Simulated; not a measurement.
# What Rb2HgSO (built on the sites of a database entry of Rb2HgO2) distorts into

Aim: this structure of Rb2HgSO (built on the sites of a database entry of Rb2HgO2) is to be tested for unstable modes, and one is followed downhill.

Calculated with an electronic-structure code; DFT PBEsol, scalar-relativistic, plane waves, PAW.

This is a report of a sequence of runs, with most program output left out.

The structure was built from a prototype and need not be the compound's stable phase.

### Step 1. The starting structure

The structure is tetragonal, space group I4mm (No. 107). Conventional cell: a = 4.494 Å, b = 4.494 Å, c = 15.232 Å, α = 90.00°, β = 90.00°, γ = 90.00°. Rb has 4 O at 3.18 Å and 1 S at 3.22 Å nearest. Nearest to Rb lie 1 O at 2.71 Å and 4 S at 3.24 Å. Nearest to Hg lie 1 O at 1.97 Å and 1 S at 2.28 Å. Nearest to S lie 1 Hg at 2.28 Å and 5 Rb at 3.22 to 3.24 Å. Nearest to O lie 1 Hg at 1.97 Å and 5 Rb at 2.71 to 3.18 Å. Farther neighbours and most contacts between anions are not listed.

### Step 2. Linear response at the zone centre

The cell comes from relaxations at this level that are not shown. The zone centre is the only wavevector solved here; it holds the modes that light can see, as far as symmetry allows. The response to a homogeneous field gives the Born charges and the dielectric tensor.

File input.yaml:

```yaml
crystal:
  lattice:
    - [-2.246951611, 2.246951611, 7.6157683245]
    - [2.246951611, -2.246951611, 7.6157683245]
    - [2.246951611, 2.246951611, -7.6157683245]
  atoms:
    - { symbol: Rb, position: [0.3461619524, 0.3461619524, 0.0] }
    - { symbol: Rb, position: [0.6778084871, 0.6778084871, 0.0] }
    - { symbol: Hg, position: [-0.0147892351, -0.0147892351, 0.0] }
    - { symbol: S, position: [0.1348096697, 0.1348096697, 0.0] }
    - { symbol: O, position: [0.8560091261, 0.8560091261, 0.0] }
kpoints:
  mp_grid: { grid: [8, 8, 8] }
hamiltonian:
  xc: pbesol
scf:
  occupations: { method: fixed }
output:
  eigenvalues: true
phonons:
  method: dfpt
  dielectric: true
  rigid_motions: translations
```

Command:

```sh
dft run input.yaml --threads 8 --pin off --max-ram 14336MiB --backend cpu --events-out ev --progress --plain --runs-dir out
```

Elapsed: 3.7 min, on 8 threads of AMD EPYC 7B13 (Zen 3), shared host; peak memory 3.3 GiB; 26 min of CPU time.

Numbers from this step:

```yaml
gap_on_the_k_mesh: 1.959 eV
volume_per_atom: 30.76 Å³
sum_rule_residual_before_enforcement: 9.22e-5 eV/Å²
miss_of_the_charge_sum_rule: 0.005033 e
estimated_error_of_the_dielectric_tensor: 0.01028
estimated_error_of_the_born_charges: 0.02226 e
point_group: 4mm
highest_optical_mode_at_the_zone_centre_no_lo_to_term: 606.0 cm⁻¹
lowest_optical_zone_centre_mode: -10.79 cm⁻¹
mean_high_frequency_dielectric_constant: 3.204
largest_born_charge_third_of_the_trace: -1.727 e
top_of_the_zone_centre_spectrum_with_the_field: 644.3 cm⁻¹
```

Without the LO-TO term. Patterns of degenerate modes are one choice out of their space. Modes at Γ, with each element's share of the kinetic energy (negative means imaginary):

```
mode  frequency (cm⁻¹)  symmetry  Rb %  Hg %  S %  O %
   1             -10.8         E    35    27   10   28
   2             -10.8         E    35    27   10   28
   3               0.0  acoustic    41    48    8    4
   4               0.0  acoustic    41    48    8    4
   5               0.0  acoustic    41    48    8    4
   6              41.6         E    87     0   13    1
   7              41.6         E    87     0   13    1
   8              82.5        A1    92     7    1    0
   9              93.6        A1    67    27    4    2
  10             110.1         E    21    20    7   51
  11             110.1         E    21    20    7   51
  12             169.2         E    16     4   63   17
  13             169.2         E    16     4   63   17
  14             380.9        A1     0    12   87    1
  15             606.0        A1     0     7    0   93
```

Displacements in mode 7 (41.6 cm⁻¹), the largest set to 1:
```
Rb1  1.00 -0.03  0.00
Rb2 -0.67  0.02  0.00
Hg3 -0.04  0.00  0.00
S4  -0.75  0.02  0.00
O5   0.22 -0.01  0.00
```

Displacements in mode 11 (110.1 cm⁻¹), the largest set to 1:
```
Rb1  0.05  0.00  0.00
Rb2  0.27 -0.01  0.00
Hg3 -0.18  0.00  0.00
S4  -0.26  0.01  0.00
O5   1.00 -0.03  0.00
```

Before it was imposed, the acoustic sum rule was missed by 9.2e-5 eV/Å² and the charge sum rule by 0.0050 e. Small misses are needed for a sound result but don't prove that mesh and cutoff are converged. The lowest optical mode is imaginary, 10.8i cm⁻¹, so the energy falls along it.

### Step 3. The mode frozen in, largest atomic shift 0 Å

The mode followed lies at Γ with frequency 10.8i cm⁻¹ and is 2-fold degenerate, the softest among the wavevectors solved. At small amplitude the distorted cell has space group no. 1 by a symmetry search on the positions. The undistorted cell that holds it gives the zero of energy on the same k mesh.

Edit input.yaml of step 2 so:

```diff
@@ -8,3 +8,3 @@
     - { symbol: Rb, position: [0.6778084871, 0.6778084871, 0.0] }
-    - { symbol: Hg, position: [-0.0147892351, -0.0147892351, 0.0] }
+    - { symbol: Hg, position: [0.9852107649, 0.9852107649, 0.0] }
     - { symbol: S, position: [0.1348096697, 0.1348096697, 0.0] }
@@ -16,8 +16,6 @@
 scf:
-  occupations: { method: fixed }
+  occupations: { method: gaussian, width: 0.02 }
 output:
+  forces: true
+  stress: true
   eigenvalues: true
-phonons:
-  method: dfpt
-  dielectric: true
-  rigid_motions: translations
```

Run time: 3 s. Hardware: 8 threads; peak memory 0.69 GiB.

Numbers from this step:

```
pressure                         : -6.43e-4 GPa
energy from the undistorted cell : 0 meV/atom
```

At this level the gap is 1.96 eV on the k-mesh of the self-consistent run, which can miss the band edges.

### Step 4. The mode frozen in, largest atomic shift 0.08 Å

The atoms are moved along the unstable eigenvector, the largest shift by 0.08 Å, with the cell fixed.

input.yaml, the sections that differ from step 3:

```yaml
crystal:
  lattice:
    - [-2.246951611, 2.246951611, 7.6157683245]
    - [2.246951611, -2.246951611, 7.6157683245]
    - [2.246951611, 2.246951611, -7.6157683245]
  atoms:
    - { symbol: Rb, position: [0.3407258286, 0.3493763747, -0.0022217014] }
    - { symbol: Rb, position: [0.6726992242, 0.6808296341, -0.0020881159] }
    - { symbol: Hg, position: [0.9895112884, 0.9826678318, 0.0017575904] }
    - { symbol: S, position: [0.1283680146, 0.1386186706, -0.0026326542] }
    - { symbol: O, position: [0.8713325745, 0.8469482515, 0.0062625738] }
# kpoints, hamiltonian, scf, output: as in step 3
```

Wall time 11 s (8 threads); peak memory 1.2 GiB.

Numbers from this step:

| Property | Result |
| --- | --- |
| pressure | -0.006529 GPa |
| gap on the k-mesh | 1.958 eV |
| energy from the undistorted cell | -0.003 meV/atom |

The energy, extrapolated to zero smearing, is 0.00 meV/atom against the undistorted cell.

The run ends at a pressure of -0.01 GPa, with forces up to 0.016 eV/Å.

### Step 5. Energy along the mode, all amplitudes (two of the runs are shown above)

An imaginary frequency means negative curvature, so the energy should fall and then rise again as anharmonic terms take over.

Numbers from this step:

```yaml
depth_at_the_lowest_point_sampled: 0.003 meV/atom
largest_atomic_shift_at_that_point: 0.08 Å
```

Table of energy from the parent by largest shift of an atom, one sign:

```
largest shift of an atom, one sign (Å)  energy from the parent (meV/atom)
                                 0.000                                  0
                                 0.040                             -0.003
                                 0.080                             -0.003
                                 0.140                              0.069
                                 0.220                              0.605
                                 0.320                               3.08
                                 0.450                               13.2
```

Displacement at unit largest shift by atom:

```
atom  x (Å)  y (Å)  z (Å)  size
 Rb1   0.18  -0.30   0.00  0.35
 Rb2   0.17  -0.29   0.00  0.33
 Hg3  -0.14   0.24   0.00  0.28
  S4   0.21  -0.36   0.00  0.42
  O5  -0.51   0.86   0.00  1.00
```

### Step 6. What came out

| Quantity | Value |
| --- | --- |
| unstable mode of the parent | q = (0, 0, 0), 11i cm⁻¹ |
| depth at the lowest point sampled | 0.003 meV/atom |
| largest atomic shift at that point | 0.08 Å |

**Reading.** Freezing this pattern in gains under 0.02 meV/atom on the steps tried, so a well, if there is one, is too shallow to show. Spin-orbit coupling is left out, which can matter for the heavy elements here. The starting cell was built on a prototype and not taken from a measurement, so the phase need not exist. These are harmonic frequencies at zero temperature: anharmonic shifts, linewidths and thermal expansion are left out.

[Logs are printed without paths, hosts, clocks, repeated set-up lines and the standing remarks that a program may print on its own settings, such as how far it seeks lower states.]

[Hosts, paths, dates, database ids (printed as entryN), source tags and the programs' standing remarks are cut or masked in the printed files.]
